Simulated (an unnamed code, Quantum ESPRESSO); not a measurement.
# Ni(100), 5 layers, one monolayer of C on top sites: vacuum level and surface dipole, part 4 of 12

Aim: the work function of each face of Ni(100), 5 layers, one monolayer of C on top sites, and how it moves with functional, pseudopotentials and boundary condition.

Quantum ESPRESSO 7.5; plane-wave DFT, PBE, GBRV ultrasoft pseudopotentials; geometry and cross-check by the unnamed code with PAW datasets.

So far. Step 6 (Valence density): The density integrates to 94.000 electrons, as the 94 of the input ask. Step 7 (Projected density of states): The atomic orbitals miss 0.2 % of the occupied states; for empty states the projections can miss much more.

## Step 8: Self-consistent run, with startingpot = atomic

A first try, with the settings that serve most slabs.

esm.try.in reads:

```
&control
  prefix = 'esm'
  outdir = './out'
  pseudo_dir = './pseudo'
  calculation = 'scf'
  tprnfor = .true.
/
&system
  ibrav = 0
  nat = 6
  ntyp = 2
  ecutwfc = 40
  ecutrho = 200
  occupations = 'smearing'
  smearing = 'mv'
  degauss = 0.02
  assume_isolated = 'esm'
  esm_bc = 'bc1'
  nspin = 2
  starting_magnetization(1) = 0.12
/
&electrons
  conv_thr = 1e-07
  mixing_beta = 0.4
  electron_maxstep = 120
  mixing_mode = 'local-TF'
/
ATOMIC_SPECIES
  Ni  58.6934  ni_pbe_v1.4.uspp.F.UPF
  C   12.0110  c_pbe_v1.2.uspp.F.UPF
CELL_PARAMETERS angstrom
  2.48901586980000 0.00000000000000 0.00000000000000
  0.00000000000000 2.48901586980000 0.00000000000000
  0.00000000000000 0.00000000000000 26.04000000000000
ATOMIC_POSITIONS crystal
  Ni  0.000000000000 0.000000000000 -0.168558319898
  Ni  0.500000000000 0.500000000000 -0.100969994298
  Ni  0.000000000000 0.000000000000 -0.033381668598
  Ni  0.500000000000 0.500000000000 0.033440695370
  Ni  -0.000000000000 0.000000000000 0.104249706540
  C   0.000000000000 0.000000000000 0.168558319898
K_POINTS automatic
  12 12 1 0 0 0
```

Command:

```console
> OMP_NUM_THREADS=1 mpirun -n 4 pw.x -nk 4 -in esm.try.in > esm.try.out
```

The log of the run:

```text
[banner, memory and clock lines left out]
Program PWSCF v.7.5 starts

          URL

     Message from routine setup:
     using ibrav=0 with symmetry is DISCOURAGED, use correct ibrav instead

     G-vector sticks info

     bravais-lattice index     =            0
     lattice parameter (alat)  =       4.7036  a.u.
     unit-cell volume          =    1088.6616 (a.u.)^3
     number of atoms/cell      =            6
     number of atomic types    =            2
     number of electrons       =        94.00
     number of Kohn-Sham states=           56
     kinetic-energy cutoff     =      40.0000  Ry
     charge density cutoff     =     200.0000  Ry
     scf convergence threshold =      1.0E-07
     mixing beta               =       0.4000
     number of iterations used =            8  local-TF  mixing
     Exchange-correlation= SLA  PW   PBE  PBE
                           (   1   4   3   4   0   0   0)

     Effective Screening Medium Method
     Boundary Conditions: Vacuum-Slab-Vacuum
     total charge in unit cell        =   0.0000
     grid points for fit at edges     =        4

     celldm(1)=   4.703558  celldm(2)=   0.000000  celldm(3)=   0.000000
     celldm(4)=   0.000000  celldm(5)=   0.000000  celldm(6)=   0.000000

     crystal axes: (cart. coord. in units of alat)
               a(1) = (   1.000000   0.000000   0.000000 )
               a(2) = (   0.000000   1.000000   0.000000 )
               a(3) = (   0.000000   0.000000  10.461966 )

     reciprocal axes: (cart. coord. in units 2 pi/alat)
               b(1) = (  1.000000  0.000000  0.000000 )
               b(2) = (  0.000000  1.000000  0.000000 )
               b(3) = (  0.000000  0.000000  0.095584 )

     PseudoPot. # 1 for Ni read from file:
     ./pseudo/ni_pbe_v1.4.uspp.F.UPF
     Pseudo is Ultrasoft + core correction, Zval = 18.0
     Generated by new atomic code, or converted to UPF format
     Using radial grid of  865 points,  6 beta functions with:
                l(1) =   0
                l(2) =   0
                l(3) =   1
                l(4) =   1
                l(5) =   2
                l(6) =   2
     Q(r) pseudized with 10 coefficients,  rinner =    0.980   0.980   0.980
                                                       0.980   0.980

     PseudoPot. # 2 for C  read from file:
     ./pseudo/c_pbe_v1.2.uspp.F.UPF
     Pseudo is Ultrasoft + core correction, Zval =  4.0
     Generated by new atomic code, or converted to UPF format
     Using radial grid of  721 points,  4 beta functions with:
                l(1) =   0
                l(2) =   0
                l(3) =   1
                l(4) =   1
     Q(r) pseudized with  8 coefficients,  rinner =    1.100   1.100   1.100

     atomic species   valence    mass     pseudopotential
     Ni               18.00    58.69340     Ni( 1.00)
[...]
negative rho (up, down):  1.939E-02 1.949E-02

     total energy              =   -1727.65328347 Ry
     estimated scf accuracy    <       1.57411049 Ry

     total magnetization       =    -2.90 Bohr mag/cell
     absolute magnetization    =     3.26 Bohr mag/cell

     iteration #115     ecut=    40.00 Ry     beta= 0.40
     Davidson diagonalization with overlap
     ethr =  8.45E-04,  avg # of iterations =  1.0

     negative rho (up, down):  1.488E-02 1.492E-02

     total energy              =   -1727.63954588 Ry
     estimated scf accuracy    <       3.66125704 Ry

     total magnetization       =    -1.01 Bohr mag/cell
     absolute magnetization    =     1.83 Bohr mag/cell

     iteration #116     ecut=    40.00 Ry     beta= 0.40
     Davidson diagonalization with overlap
     ethr =  8.45E-04,  avg # of iterations =  1.0

     negative rho (up, down):  2.950E-02 2.932E-02

     total energy              =   -1727.47033440 Ry
     estimated scf accuracy    <      12.19527773 Ry

     total magnetization       =     2.27 Bohr mag/cell
     absolute magnetization    =     3.79 Bohr mag/cell

     iteration #117     ecut=    40.00 Ry     beta= 0.40
     Davidson diagonalization with overlap
     c_bands:  1 eigenvalues not converged
     ethr =  8.45E-04,  avg # of iterations =  1.4

     negative rho (up, down):  2.231E-02 2.220E-02

     total energy              =   -1727.63217075 Ry
     estimated scf accuracy    <       5.68619378 Ry

     total magnetization       =    -3.26 Bohr mag/cell
     absolute magnetization    =     3.73 Bohr mag/cell

     iteration #118     ecut=    40.00 Ry     beta= 0.40
     Davidson diagonalization with overlap
     ethr =  8.45E-04,  avg # of iterations =  1.0

     negative rho (up, down):  2.673E-02 2.607E-02

     total energy              =   -1727.67530473 Ry
     estimated scf accuracy    <       7.53305026 Ry

     total magnetization       =    -0.56 Bohr mag/cell
     absolute magnetization    =     2.08 Bohr mag/cell

     iteration #119     ecut=    40.00 Ry     beta= 0.40
     Davidson diagonalization with overlap
     ethr =  8.45E-04,  avg # of iterations =  1.0

     negative rho (up, down):  3.292E-02 3.149E-02

     total energy              =   -1727.70047237 Ry
     estimated scf accuracy    <       3.91856797 Ry

     total magnetization       =    -1.87 Bohr mag/cell
     absolute magnetization    =     2.29 Bohr mag/cell

     iteration #120     ecut=    40.00 Ry     beta= 0.40
     Davidson diagonalization with overlap
     ethr =  8.45E-04,  avg # of iterations =  1.0

     negative rho (up, down):  2.672E-02 2.611E-02

     total energy              =   -1727.71762278 Ry
     estimated scf accuracy    <       9.02987186 Ry

     total magnetization       =    -0.05 Bohr mag/cell
     absolute magnetization    =     2.89 Bohr mag/cell

     End of self-consistent calculation

     convergence NOT achieved after 120 iterations: stopping

     XML data file, charge density

Note: The following floating-point exceptions are signalling: IEEE_DIVIDE_BY_ZERO IEEE_UNDERFLOW_FLAG
Note: The following floating-point exceptions are signalling: IEEE_DIVIDE_BY_ZERO IEEE_UNDERFLOW_FLAG
Note: The following floating-point exceptions are signalling: IEEE_DIVIDE_BY_ZERO IEEE_UNDERFLOW_FLAG
Note: The following floating-point exceptions are signalling: IEEE_DIVIDE_BY_ZERO IEEE_UNDERFLOW_FLAG
```

The run ended without convergence. The estimated SCF accuracy went from 3.88e+03 Ry in the first cycle kept to 0.794 Ry at best and 9.03 Ry in the last.

From atomic densities this run did not converge under open boundaries; a start from the density of a periodic run is one way round.

## Step 9: Self-consistent run

A plain periodic run, loosely converged, makes a sound starting density. Its levels are not used.

esm.pre.in is the input of step 8 with these lines changed:

```diff
@@ -1,3 +1,3 @@
 &control
-  prefix = 'esm'
+  prefix = 'esm.pre'
   outdir = './out'
@@ -16,4 +16,2 @@
   degauss = 0.02
-  assume_isolated = 'esm'
-  esm_bc = 'bc1'
   nspin = 2
@@ -22,3 +20,3 @@
 &electrons
-  conv_thr = 1e-07
+  conv_thr = 1e-05
   mixing_beta = 0.4
```

Command:

```console
> OMP_NUM_THREADS=1 mpirun -n 4 pw.x -nk 4 -in esm.pre.in > esm.pre.out
```

The log of the run:

```text
[banner, memory and clock lines left out]
Program PWSCF v.7.5 starts
[citation notice left out]

[...]
Message from routine setup:
[...]
bravais-lattice index     =            0
     lattice parameter (alat)  =       4.7036  a.u.
     unit-cell volume          =    1088.6616 (a.u.)^3
     number of atoms/cell      =            6
     number of atomic types    =            2
     number of electrons       =        94.00
     number of Kohn-Sham states=           56
     kinetic-energy cutoff     =      40.0000  Ry
     charge density cutoff     =     200.0000  Ry
     scf convergence threshold =      1.0E-05
     mixing beta               =       0.4000
     number of iterations used =            8  local-TF  mixing
     Exchange-correlation= SLA  PW   PBE  PBE
                           (   1   4   3   4   0   0   0)

[...]
PseudoPot. # 1 for Ni read from file:
     ./pseudo/ni_pbe_v1.4.uspp.F.UPF
     Pseudo is Ultrasoft + core correction, Zval = 18.0
     Generated by new atomic code, or converted to UPF format
     Using radial grid of  865 points,  6 beta functions with:
                l(1) =   0
                l(2) =   0
                l(3) =   1
                l(4) =   1
                l(5) =   2
                l(6) =   2
     Q(r) pseudized with 10 coefficients,  rinner =    0.980   0.980   0.980
                                                       0.980   0.980

     PseudoPot. # 2 for C  read from file:
     ./pseudo/c_pbe_v1.2.uspp.F.UPF
     Pseudo is Ultrasoft + core correction, Zval =  4.0
     Generated by new atomic code, or converted to UPF format
     Using radial grid of  721 points,  4 beta functions with:
                l(1) =   0
                l(2) =   0
                l(3) =   1
                l(4) =   1
     Q(r) pseudized with  8 coefficients,  rinner =    1.100   1.100   1.100

     atomic species   valence    mass     pseudopotential
     Ni               18.00    58.69340     Ni( 1.00)
     C                 4.00    12.01100     C ( 1.00)

     Starting magnetic structure
     atomic species   magnetization
     Ni              0.120
     C               0.000

      8 Sym. Ops. (no inversion) found

[...]
number of k points=    28  Marzari-Vanderbilt smearing, width (Ry)=  0.0200
[...]
Dense  grid:    52065 G-vectors     FFT dimensions: (  24,  24, 225)

     Smooth grid:    37235 G-vectors     FFT dimensions: (  20,  20, 200)

     Check: negative core charge=   -0.000013
     Generating pointlists ...
     new r_m :   0.2775 (alat units)  1.3054 (a.u.) for type    1
     new r_m :   0.2775 (alat units)  1.3054 (a.u.) for type    2

     Initial potential from superposition of free atoms

     starting charge      84.0000, renormalised to      94.0000

     negative rho (up, down):  1.205E-03 9.430E-04
     Starting wfcs are   69 randomized atomic wfcs

     Self-consistent Calculation

     iteration #  1     ecut=    40.00 Ry     beta= 0.40
     Davidson diagonalization with overlap
     ethr =  1.00E-02,  avg # of iterations = 10.0

     negative rho (up, down):  1.914E-01 1.969E-01

     total energy              =   -1701.50495086 Ry
     estimated scf accuracy    <    1791.64455299 Ry

     total magnetization       =     2.01 Bohr mag/cell
     absolute magnetization    =     2.20 Bohr mag/cell

     iteration #  2     ecut=    40.00 Ry     beta= 0.40
[...]
negative rho (up, down):  1.846E-01 1.877E-01

[...]
total energy              =   -1720.63877548 Ry
     estimated scf accuracy    <     348.85138079 Ry

     total magnetization       =     0.71 Bohr mag/cell
     absolute magnetization    =     1.06 Bohr mag/cell

     iteration #  3     ecut=    40.00 Ry     beta= 0.40
[...]
negative rho (up, down):  1.291E-01 1.307E-01

[...]
total energy              =   -1727.56375397 Ry
     estimated scf accuracy    <      30.91693603 Ry

     total magnetization       =     2.84 Bohr mag/cell
     absolute magnetization    =     3.21 Bohr mag/cell

     iteration #  4     ecut=    40.00 Ry     beta= 0.40
[...]
negative rho (up, down):  1.108E-01 1.115E-01

[...]
total energy              =   -1727.83204739 Ry
     estimated scf accuracy    <      17.88109753 Ry

     total magnetization       =     1.89 Bohr mag/cell
     absolute magnetization    =     2.33 Bohr mag/cell

     iteration #  5     ecut=    40.00 Ry     beta= 0.40
[...]
negative rho (up, down):  9.381E-02 9.384E-02

[...]
total energy              =   -1727.57778119 Ry
     estimated scf accuracy    <      20.37380881 Ry

     total magnetization       =     1.51 Bohr mag/cell
     absolute magnetization    =     2.00 Bohr mag/cell

     iteration #  6     ecut=    40.00 Ry     beta= 0.40
[...]
negative rho (up, down):  8.928E-02 8.937E-02

[...]
total energy              =   -1727.96290466 Ry
     estimated scf accuracy    <       2.42081946 Ry

     total magnetization       =     2.61 Bohr mag/cell
     absolute magnetization    =     2.92 Bohr mag/cell

[...]
iteration # 29     ecut=    40.00 Ry     beta= 0.40
[...]
negative rho (up, down):  1.780E-03 1.757E-03

[...]
total energy              =   -1727.49701775 Ry
     estimated scf accuracy    <       0.00009073 Ry

     total magnetization       =     2.82 Bohr mag/cell
     absolute magnetization    =     3.27 Bohr mag/cell

     iteration # 30     ecut=    40.00 Ry     beta= 0.40
[...]
negative rho (up, down):  8.766E-04 8.706E-04

[...]
total energy              =   -1727.49702422 Ry
     estimated scf accuracy    <       0.00002750 Ry

     total magnetization       =     2.82 Bohr mag/cell
     absolute magnetization    =     3.27 Bohr mag/cell

     iteration # 31     ecut=    40.00 Ry     beta= 0.40
[...]
negative rho (up, down):  4.721E-04 5.020E-04

[...]
total energy              =   -1727.49705373 Ry
     estimated scf accuracy    <       0.00001913 Ry

     total magnetization       =     2.82 Bohr mag/cell
     absolute magnetization    =     3.27 Bohr mag/cell

     iteration # 32     ecut=    40.00 Ry     beta= 0.40
[...]
negative rho (up, down):  3.559E-04 4.177E-04

     Magnetic moment per site  (integrated on atomic sphere of radius R)
     atom   1 (R=0.278)  charge= 14.5240  magn=  0.7522
     atom   2 (R=0.278)  charge= 14.5037  magn=  0.7090
     atom   3 (R=0.278)  charge= 14.5040  magn=  0.6789
     atom   4 (R=0.278)  charge= 14.5152  magn=  0.6005
     atom   5 (R=0.278)  charge= 14.5194  magn=  0.0757
     atom   6 (R=0.278)  charge=  1.9722  magn=  0.0106

[...]
End of self-consistent calculation

 ------ SPIN UP ------------

          k = 0.0000 0.0000 0.0000 (  4687 PWs)   bands (ev):

  -100.9060-100.8151-100.7786-100.5319-100.4438 -61.9120 -61.2518 -61.1462
   -61.1293 -61.1293 -61.0840 -61.0840 -60.9349 -60.9349 -60.8692 -60.8692
   -60.8690 -60.8340 -60.8340 -60.6963  -9.1490  -5.6275  -4.3225  -2.7118
    -1.7877  -1.6023  -1.0804  -0.6477  -0.5005  -0.2233   0.1972   0.4696
     0.5671   0.5671   0.7777   0.7777   1.2918   1.3420   1.3420   1.4553
     1.6650   1.7233   1.9646   2.0082   2.0082   2.1362   2.2960   2.3835
     2.3835   2.4042   2.8103   4.5223   6.8872   6.8872   7.8706   8.5383

          k = 0.0000 0.0833 0.0000 (  4689 PWs)   bands (ev):

  -100.9053-100.8141-100.7780-100.5312-100.4431 -61.9113 -61.2503 -61.1547
   -61.1289 -61.1281 -61.0919 -61.0838 -60.9431 -60.9341 -60.8773 -60.8689
   -60.8669 -60.8413 -60.8335 -60.6957  -9.0331  -5.4510  -4.1609  -2.5703
    -1.6960  -1.4934  -1.0241  -0.6070  -0.4418  -0.1877   0.2122   0.4436
     0.5451   0.5917   0.7325   0.7817   1.0221   1.2901   1.3587   1.5859
     1.7128   1.7156   1.8250   1.8592   2.0084   2.1412   2.1787   2.2319
     2.3286   2.4339   3.2447   4.9573   6.4211   6.9365   8.0419   8.7044

[...]
the Fermi energy is     3.0183 ev

!    total energy              =   -1727.49706719 Ry
     estimated scf accuracy    <       0.00000389 Ry
     smearing contrib. (-TS)   =       0.00052227 Ry
     internal energy E=F+TS    =   -1727.49758946 Ry

     The total energy is F=E-TS. E is the sum of the following terms:
     one-electron contribution =  -18024.98615436 Ry
     hartree contribution      =    9022.95674079 Ry
     xc contribution           =    -180.92386144 Ry
     ewald contribution        =    7455.45568555 Ry

     total magnetization       =     2.83 Bohr mag/cell
     absolute magnetization    =     3.27 Bohr mag/cell

     convergence has been achieved in  32 iterations

     negative rho (up, down):  3.559E-04 4.177E-04

     Forces acting on atoms (cartesian axes, Ry/au):

     atom    1 type  1   force =     0.00000000    0.00000000    0.01112188
     atom    2 type  1   force =     0.00000000    0.00000000   -0.01415993
     atom    3 type  1   force =     0.00000000    0.00000000    0.00193115
     atom    4 type  1   force =     0.00000000    0.00000000   -0.00294782
     atom    5 type  1   force =     0.00000000    0.00000000    0.00239088
     atom    6 type  2   force =     0.00000000    0.00000000    0.00166384

     Total force =     0.018577     Total SCF correction =     0.010342
     SCF correction compared to forces is large: reduce conv_thr to get better values

[...]
```

This step gave:

* free energy: -23503.7950 eV
* Fermi energy: 3.018 eV
* total moment: 2.83 μB
* site moments: 0.7522, 0.709, 0.6789, 0.6005, 0.0757, 0.0106 μB

[end of part 4 of 12]

[Logs are printed without paths, hosts, clocks, repeated set-up lines and the standing remarks that a program may print on its own settings, such as how far it seeks lower states.]

[Hosts, paths, dates, database ids (printed as entryN), source tags and the programs' standing remarks are cut or masked in the printed files.]

[Maps of the electrostatic potential energy from the unnamed code leave out the sawtooth potential of an applied field or a dipole correction, so their vacuum need not be flat; planar profiles and work functions include it.]
